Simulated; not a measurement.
# Current across vacuum gaps: Tc(0001) / 4.75 Å vacuum / Tc(0001) and others

Aim: how fast does the conductance fall with the vacuum gap, starting from Tc(0001) / 4.75 Å vacuum / Tc(0001)?

Calculated with an electronic-structure code; plane-wave DFT, LDA, PAW files; density and current solved under bias between two reservoirs (Landauer), atoms on ideal sites.

Report form: the programs' logs are mostly left out.

## 1. The starting structure

The cell holds 24 atoms: 24 Tc. Cell: a = 2.740 Å, b = 2.740 Å, c = 67.128 Å, α = 90.0°, β = 90.0°, γ = 120.0°. It derives from Tc. Regions: left lead, 12 atoms (12 Tc); right lead, 12 atoms (12 Tc). Vacuum lies along c.

## 2. The sweep at 4.75 Å

The density is solved on a 8×8 mesh with one point along the slab's normal, since vacuum closes the cell; the transmission takes a finer 24×24 mesh, because tunnelling weighs small parts of the zone. The current is taken at 300 K, and the energy step of 0.036 eV resolves that Fermi function; the density is filled with the wider smearing of 0.1 eV, which the coarser mesh needs. The outer part of each lead acts as a reservoir.

input.yaml

```yaml
crystal:
  lattice:
    - [2.74, 0.0, 0.0]
    - [-1.37, 2.3729096064, 0.0]
    - [0.0, 0.0, 67.128]
  atoms:
    - { symbol: Tc, position: [0.3333333333, 0.6666666667, 0.1042783935] }
    - { symbol: Tc, position: [0.6666666667, 0.3333333333, 0.137036706] }
    - { symbol: Tc, position: [0.3333333333, 0.6666666667, 0.1697950185] }
    - { symbol: Tc, position: [0.6666666667, 0.3333333333, 0.2025533309] }
    - { symbol: Tc, position: [0.3333333333, 0.6666666667, 0.2353116434] }
    - { symbol: Tc, position: [0.6666666667, 0.3333333333, 0.2680699559] }
    - { symbol: Tc, position: [0.3333333333, 0.6666666667, 0.3008282684] }
    - { symbol: Tc, position: [0.6666666667, 0.3333333333, 0.3335865809] }
    - { symbol: Tc, position: [0.3333333333, 0.6666666667, 0.3663448933] }
    - { symbol: Tc, position: [0.6666666667, 0.3333333333, 0.3991032058] }
    - { symbol: Tc, position: [0.3333333333, 0.6666666667, 0.4318615183] }
    - { symbol: Tc, position: [0.6666666667, 0.3333333333, 0.4646198308] }
    - { symbol: Tc, position: [0.6666666667, 0.3333333333, 0.5353801692] }
    - { symbol: Tc, position: [0.3333333333, 0.6666666667, 0.5681384817] }
    - { symbol: Tc, position: [0.6666666667, 0.3333333333, 0.6008967942] }
    - { symbol: Tc, position: [0.3333333333, 0.6666666667, 0.6336551067] }
    - { symbol: Tc, position: [0.6666666667, 0.3333333333, 0.6664134191] }
    - { symbol: Tc, position: [0.3333333333, 0.6666666667, 0.6991717316] }
    - { symbol: Tc, position: [0.6666666667, 0.3333333333, 0.7319300441] }
    - { symbol: Tc, position: [0.3333333333, 0.6666666667, 0.7646883566] }
    - { symbol: Tc, position: [0.6666666667, 0.3333333333, 0.7974466691] }
    - { symbol: Tc, position: [0.3333333333, 0.6666666667, 0.8302049815] }
    - { symbol: Tc, position: [0.6666666667, 0.3333333333, 0.862963294] }
    - { symbol: Tc, position: [0.3333333333, 0.6666666667, 0.8957216065] }
kpoints:
  mp_grid: { grid: [8, 8, 1] }
hamiltonian:
  xc: lda
scf:
  occupations: { method: fermi_dirac, width: 0.1 }
  max_iter: 80
output:
  current_voltage:
    leads: [[5, 7], [17, 19]]
    bias: [0.6]
    kmesh: [24, 24]
    de: 0.036
    electrode_ends: [11, 12]
  write_potential: true
  write_density: true
  volumetric_format: npy
  elf: true
```

On the command line:

```sh
dft run input.yaml --threads 4 --pin off --max-ram 15360MiB --backend cpu --events-out ev --progress --plain --runs-dir out
```

The job ended after 11 min (4 threads of Arm Neoverse V1, shared host; peak memory 4.9 GiB).

This step gave:

```yaml
free_energy: -126745.8118 eV
energy_at_zero_smearing: -126745.4160 eV
fermi_energy: 16.38 eV
conductance_at_0_v: 1.83e14 S/m²
conductance_at_0_v_per_cell: 0.1532 G₀
current_at_0p6_v: 4.36e-6 A
voltage_drop_at_0p6_v: 0.5511 V
cell_area: 6.502 Å²
i_v_at_the_lowest_positive_bias_per_cell: 0.09370 G₀
```

Cell area 6.502 Å². Current through one cell, I against bias:

```csv
bias (V),"current through one cell, I (μA)"
0.000,0
0.600,4.36
```

Curves for up to five of the biases; the window between the two Fermi levels is ±V/2. Transmission per spin, zone mean against energy, zero at the mean Fermi level; read off at these points:

```csv
energy (eV),0 V,0.6 V
-0.576,-,0.0829
-0.540,-,0.0669
-0.504,-,0.0714
-0.468,-,0.0718
-0.432,-,0.0837
-0.360,-,0.0941
-0.324,-,0.102
-0.288,0.117,0.124
-0.252,0.0882,0.160
-0.216,0.0897,0.109
-0.180,0.107,0.0998
-0.144,0.132,0.0804
-0.108,0.163,0.0908
-0.072,0.144,0.0816
-0.036,0.127,0.0720
0.000,0.154,0.0642
0.036,0.161,0.0516
0.072,0.160,0.0699
0.108,0.154,0.0894
0.144,0.161,0.0992
0.180,0.172,0.0945
0.216,0.161,0.0989
0.252,0.197,0.114
0.288,0.191,0.127
0.324,-,0.132
0.360,-,0.127
0.432,-,0.120
0.468,-,0.109
0.504,-,0.106
0.540,-,0.131
0.576,-,0.139
```

The open channels of the leads at 0 V, zone mean by energy, zero at the Fermi level:

```csv
energy (eV),channels left,channels right
-0.288,1.58,1.58
-0.252,1.52,1.52
-0.216,1.51,1.51
-0.180,1.49,1.49
-0.144,1.52,1.52
-0.108,1.52,1.52
-0.072,1.46,1.46
-0.036,1.45,1.45
0.000,1.42,1.42
0.036,1.46,1.46
0.072,1.44,1.44
0.108,1.46,1.46
0.144,1.51,1.51
0.180,1.47,1.47
0.216,1.39,1.39
0.252,1.43,1.43
0.288,1.46,1.46
```

Table of Hartree potential energy less that at 0 V, planar mean, 0.6 V by z:

z (Å), Hartree potential energy less that at 0 V, planar mean, 0.6 V (eV) and a bar from the least value:
```
        2      0.121 #####################
        4      0.236 ###########################
        6      0.306 ##############################
        8      0.304 ##############################
       10      0.304 ##############################
       12      0.304 ##############################
       14      0.301 ##############################
       16      0.300 ##############################
       18      0.293 #############################
       20      0.289 #############################
       22      0.284 #############################
       24      0.268 ############################
       26      0.267 ############################
       28      0.247 ###########################
       30      0.238 ###########################
       32      0.209 #########################
       34     -0.120 #########
       36     -0.236 ###
       38     -0.266 ##
       40     -0.262 ##
       42     -0.270 #
       44     -0.275 #
       46     -0.278 #
       48     -0.280 #
       50     -0.286 
       52     -0.291 
       54     -0.294 
       56     -0.295 
       58     -0.296 
       60     -0.296 
       62     -0.280 #
       64     -0.178 ######
       66     -0.062 ############
```

Valence density in the ca plane at fractional y = 0.333, with atoms of Tc within 0.2 Å of it. It is the smooth field of the valence electrons, not physical close to the nuclei.

Values in e/Å³, 5 rows by 16 columns, each cell a mean:
```
3.8 0.5 0.4 0.5 3.9 1.3 0.4 0.4 2.3 3.1 0.4 0.4 0.1 0.0 0.0 0.0
6.3 0.6 0.3 0.7 6.5 2.6 0.3 0.3 4.1 5.2 0.4 0.3 0.1 0.0 0.0 0.0
3.7 0.5 0.5 0.5 3.7 1.3 0.4 0.4 2.2 3.0 0.4 0.5 0.1 0.0 0.0 0.0
0.6 0.4 1.2 0.4 0.6 0.4 1.0 0.7 0.4 0.5 0.5 1.1 0.1 0.0 0.0 0.0
0.5 0.4 1.2 0.4 0.5 0.4 0.9 0.7 0.4 0.5 0.5 1.1 0.1 0.0 0.0 0.0
```
Columns run along c (16.0 Å, from fractional 0.73 to 0.97 of the cell), rows up along a (2.7 Å). Atoms in or near the plane, at fractional coordinates: Tc at (0.73, 0.67), Tc at (0.80, 0.67), Tc at (0.86, 0.67).

ELF in the ca plane at fractional y = 0.333, with atoms of Tc within 0.2 Å of it. It is the smooth field of the valence electrons, not physical close to the nuclei.

Ten even steps from '0' (0.00) to '9' (0.72), each cell a mean:
```
98534333343698534333343699634333333321000000
79844434444988844444444988944444555421000000
47944544545956944544545966953445665431000000
99844433444999844433444999944434454421000000
87434343343577434333343577534334333221000000
43343465334343343455334343343356422211000000
34443476334444443466434443443467522110000000
43343355333344343355333344343355422211000000
```
Columns run along c (16.0 Å, from fractional 0.73 to 0.97 of the cell), rows up along a (2.7 Å). Atoms in or near the plane, at fractional coordinates: Tc at (0.73, 0.67), Tc at (0.80, 0.67), Tc at (0.86, 0.67).

Electrostatic potential energy in the ca plane at fractional y = 0.333, with atoms of Tc within 0.2 Å of it. With pseudopotentials it is smooth inside the atoms' cores, unlike the true potential.

Ten even steps from '0' (-112 eV) to '9' (21 eV), each cell a mean:
```
45899999999755799999999755799999999999999999
01589999998300589999998400489999999999999999
00489999998200389999998300389999999999999999
01689999998411589999998511589999999999999999
67899988999866899988999866899988999999999999
89999878899999999878899999999887899999999999
99999877899999999877899999999877899999999999
88999888999988999888899988999888899999999999
```
Columns run along c (16.0 Å, from fractional 0.73 to 0.97 of the cell; values clipped at the 3rd and 97th percentile), rows up along a (2.7 Å). Atoms in or near the plane, at fractional coordinates: Tc at (0.73, 0.67), Tc at (0.80, 0.67), Tc at (0.86, 0.67).

I/V at 0.6 V is 0.09370 G0 per cell. The conductance at 0 V is 1.6 times that: the 0 V transmission averaged over ±0.3 eV is 0.15; the step from there to 0.094 is the change of the transmission under bias.

By hand: at 0.6 V the transmission averages 0.0956 per spin between −V/2 and V/2, so I ≈ G0 T V = 7.748×10⁻⁵ S × 0.0956 × 0.6 V = 4.4e-6 A, against 4.4e-6 A from the program's sum.

## 3. Gap of 6.5 Å, plane to plane

The gap changes to 6.5 Å.

The cell differs from the one that the last finished run ended in (c 67.128 → 68.878 Å).

input.yaml

```yaml
crystal:
  lattice:
    - [2.74, 0.0, 0.0]
    - [-1.37, 2.3729096064, 0.0]
    - [0.0, 0.0, 68.878]
  atoms:
    - { symbol: Tc, position: [0.3333333333, 0.6666666667, 0.1016289672] }
    - { symbol: Tc, position: [0.6666666667, 0.3333333333, 0.1335549813] }
    - { symbol: Tc, position: [0.3333333333, 0.6666666667, 0.1654809954] }
    - { symbol: Tc, position: [0.6666666667, 0.3333333333, 0.1974070095] }
    - { symbol: Tc, position: [0.3333333333, 0.6666666667, 0.2293330236] }
    - { symbol: Tc, position: [0.6666666667, 0.3333333333, 0.2612590377] }
    - { symbol: Tc, position: [0.3333333333, 0.6666666667, 0.2931850518] }
    - { symbol: Tc, position: [0.6666666667, 0.3333333333, 0.3251110659] }
    - { symbol: Tc, position: [0.3333333333, 0.6666666667, 0.3570370801] }
    - { symbol: Tc, position: [0.6666666667, 0.3333333333, 0.3889630942] }
    - { symbol: Tc, position: [0.3333333333, 0.6666666667, 0.4208891083] }
    - { symbol: Tc, position: [0.6666666667, 0.3333333333, 0.4528151224] }
    - { symbol: Tc, position: [0.6666666667, 0.3333333333, 0.5471848776] }
    - { symbol: Tc, position: [0.3333333333, 0.6666666667, 0.5791108917] }
    - { symbol: Tc, position: [0.6666666667, 0.3333333333, 0.6110369058] }
    - { symbol: Tc, position: [0.3333333333, 0.6666666667, 0.6429629199] }
    - { symbol: Tc, position: [0.6666666667, 0.3333333333, 0.6748889341] }
    - { symbol: Tc, position: [0.3333333333, 0.6666666667, 0.7068149482] }
    - { symbol: Tc, position: [0.6666666667, 0.3333333333, 0.7387409623] }
    - { symbol: Tc, position: [0.3333333333, 0.6666666667, 0.7706669764] }
    - { symbol: Tc, position: [0.6666666667, 0.3333333333, 0.8025929905] }
    - { symbol: Tc, position: [0.3333333333, 0.6666666667, 0.8345190046] }
    - { symbol: Tc, position: [0.6666666667, 0.3333333333, 0.8664450187] }
    - { symbol: Tc, position: [0.3333333333, 0.6666666667, 0.8983710328] }
kpoints:
  mp_grid: { grid: [8, 8, 1] }
hamiltonian:
  xc: lda
scf:
  occupations: { method: fermi_dirac, width: 0.1 }
  max_iter: 80
output:
  current_voltage:
    leads: [[5, 7], [17, 19]]
    bias: [0.6]
    kmesh: [24, 24]
    de: 0.036
    electrode_ends: [11, 12]
  write_potential: true
  write_density: true
  volumetric_format: npy
```

The job ended after 11 min (4 threads; peak memory 4.7 GiB; 38 min of CPU time).

This step gave:

```
free energy                               : -126745.7028 eV
energy at zero smearing                   : -126745.3100 eV
Fermi energy                              : 15.83 eV
conductance at 0 V                        : 3.87e13 S/m²
conductance at 0 V per cell               : 0.03248 G₀
current at 0.6 V                          : 6.45e-7 A
voltage drop at 0.6 V                     : 0.5914 V
I/V at the lowest positive bias, per cell : 0.01388 G₀
```

Cell area 6.502 Å². Table of current through one cell, I by bias:

```csv
bias (V),"current through one cell, I (μA)"
0.000,0
0.600,0.645
```

I/V at 0.6 V is 0.01388 G0 per cell, against 0.09370 at 4.75 Å. The conductance at 0 V is 2.3 times that: the 0 V transmission averaged over ±0.3 eV is 0.023; the step from there to 0.014 is the change of the transmission under bias.

## 4. The sweep at 3.25 Å, gap 3.25 A, plane to plane

The electrodes are moved to 3.25 Å; the physical settings stay.

The cell differs from the one that the last finished run ended in (c 68.878 → 65.628 Å).

input.yaml

```yaml
crystal:
  lattice:
    - [2.74, 0.0, 0.0]
    - [-1.37, 2.3729096064, 0.0]
    - [0.0, 0.0, 65.628]
  atoms:
    - { symbol: Tc, position: [0.3333333333, 0.6666666667, 0.1066617907] }
    - { symbol: Tc, position: [0.6666666667, 0.3333333333, 0.1401688304] }
    - { symbol: Tc, position: [0.3333333333, 0.6666666667, 0.1736758701] }
    - { symbol: Tc, position: [0.6666666667, 0.3333333333, 0.2071829097] }
    - { symbol: Tc, position: [0.3333333333, 0.6666666667, 0.2406899494] }
    - { symbol: Tc, position: [0.6666666667, 0.3333333333, 0.2741969891] }
    - { symbol: Tc, position: [0.3333333333, 0.6666666667, 0.3077040288] }
    - { symbol: Tc, position: [0.6666666667, 0.3333333333, 0.3412110684] }
    - { symbol: Tc, position: [0.3333333333, 0.6666666667, 0.3747181081] }
    - { symbol: Tc, position: [0.6666666667, 0.3333333333, 0.4082251478] }
    - { symbol: Tc, position: [0.3333333333, 0.6666666667, 0.4417321875] }
    - { symbol: Tc, position: [0.6666666667, 0.3333333333, 0.4752392272] }
    - { symbol: Tc, position: [0.6666666667, 0.3333333333, 0.5247607728] }
    - { symbol: Tc, position: [0.3333333333, 0.6666666667, 0.5582678125] }
    - { symbol: Tc, position: [0.6666666667, 0.3333333333, 0.5917748522] }
    - { symbol: Tc, position: [0.3333333333, 0.6666666667, 0.6252818919] }
    - { symbol: Tc, position: [0.6666666667, 0.3333333333, 0.6587889316] }
    - { symbol: Tc, position: [0.3333333333, 0.6666666667, 0.6922959712] }
    - { symbol: Tc, position: [0.6666666667, 0.3333333333, 0.7258030109] }
    - { symbol: Tc, position: [0.3333333333, 0.6666666667, 0.7593100506] }
    - { symbol: Tc, position: [0.6666666667, 0.3333333333, 0.7928170903] }
    - { symbol: Tc, position: [0.3333333333, 0.6666666667, 0.8263241299] }
    - { symbol: Tc, position: [0.6666666667, 0.3333333333, 0.8598311696] }
    - { symbol: Tc, position: [0.3333333333, 0.6666666667, 0.8933382093] }
kpoints:
  mp_grid: { grid: [8, 8, 1] }
hamiltonian:
  xc: lda
scf:
  occupations: { method: fermi_dirac, width: 0.1 }
  max_iter: 80
output:
  current_voltage:
    leads: [[5, 7], [17, 19]]
    bias: [0.6]
    kmesh: [24, 24]
    de: 0.036
    electrode_ends: [11, 12]
  write_potential: true
  write_density: true
  volumetric_format: npy
```

The job ended after 12 min (4 threads; peak memory 4.4 GiB).

Numbers from this step:

```
free energy                               : -126746.5615 eV
energy at zero smearing                   : -126746.1580 eV
Fermi energy                              : 16.84 eV
conductance at 0 V                        : 5.47e14 S/m²
conductance at 0 V per cell               : 0.4591 G₀
current at 0.6 V                          : 1.93e-5 A
voltage drop at 0.6 V                     : 0.4296 V
I/V at the lowest positive bias, per cell : 0.4151 G₀
```

Cell area 6.502 Å². The current through one cell, I by bias:

```csv
bias (V),"current through one cell, I (μA)"
0.000,0
0.600,19.3
```

I/V at 0.6 V is 0.4151 G0 per cell, against 0.01388 at 6.5 Å.

By hand for the two widest gaps: β = ln(0.0937/0.0139) / (6.5 − 4.75) Å = 1.09 Å⁻¹, and ħ²β²/8m = 0.9525 eV Å² × β² = 1.13 eV.

## 5. Cost and result by level

Times are for 4 threads of Arm Neoverse V1, shared host. Results by setting:

```csv
no.,"gap (A, plane to plane)","I/V at the lowest positive bias, per cell (G₀)",current at 0.6 V (A),time,memory (GiB)
1,3.25,0.4151,1.93e-5,12 min,4.4
2,4.75,0.09370,4.36e-6,11 min,4.9
3,6.5,0.01388,6.45e-7,11 min,4.7
```

The runs together. Table of transmission per spin at 0 V, zone mean by energy, zero at the Fermi level:

```csv
energy (eV),3.25,4.75,6.5
-0.288,0.528,0.117,0.0285
-0.252,0.509,0.0882,0.0260
-0.216,0.511,0.0897,0.0266
-0.180,0.490,0.107,0.0174
-0.144,0.484,0.132,0.0148
-0.108,0.467,0.163,0.0107
-0.072,0.477,0.144,0.00982
-0.036,0.478,0.127,0.0228
0.000,0.455,0.154,0.0301
0.036,0.439,0.161,0.0586
0.072,0.415,0.160,0.0241
0.108,0.434,0.154,0.0264
0.144,0.443,0.161,0.0301
0.180,0.440,0.172,0.0131
0.216,0.419,0.161,0.0103
0.252,0.425,0.197,0.0101
0.288,0.396,0.191,0.0348
```

## 6. Summary of results

- I/V at 0.6 V, gap 3.25 Å: 0.4151 G0 per cell
- I/V at 0.6 V, gap 4.75 Å: 0.09370 G0 per cell
- I/V at 0.6 V, gap 6.5 Å: 0.01388 G0 per cell
- decay constant β over all gaps: 1.05 Å⁻¹
- decay constant β between the two widest gaps: 1.09 Å⁻¹
- apparent barrier ħ²β²/8m from the widest gaps: 1.13 eV

**Reading.** Between the two widest gaps the current (at 0.6 V) falls by a factor of 3.0 per ångström (β = 1.1 Å⁻¹), an apparent barrier of 1.1 eV. The gaps are counted from plane to plane of nuclei. Over all gaps β is 1.0 Å⁻¹, lower, since the current saturates towards contact (0.42 G0 per cell at 3.25 Å). That is far under a work function; overlap of the surface potentials can't be assumed to explain it, and resonant states of the two faces may carry the current. The conductance at 0 V is 1.6 times I/V at 4.75 Å and 2.3 times I/V at 6.5 Å. At 6.5 Å the 0 V transmission averaged over ±0.3 eV is 0.023; the step from there to 0.014 is the change of the transmission under bias. The decay is taken from the current. At 0.6 V the share of the bias that falls between the cuts in the two leads rises from 72 % at 3.25 Å to 98.6 % at 6.5 Å. On every other k-point the current at 6.5 Å differs by up to 18 % (at 0.6 V), so the mesh isn't converged.

[Logs are printed without paths, hosts, clocks, repeated set-up lines and the standing remarks that a program may print on its own settings, such as how far it seeks lower states.]

[Hosts, paths, dates, database ids (printed as entryN), source tags and the programs' standing remarks are cut or masked in the printed files.]
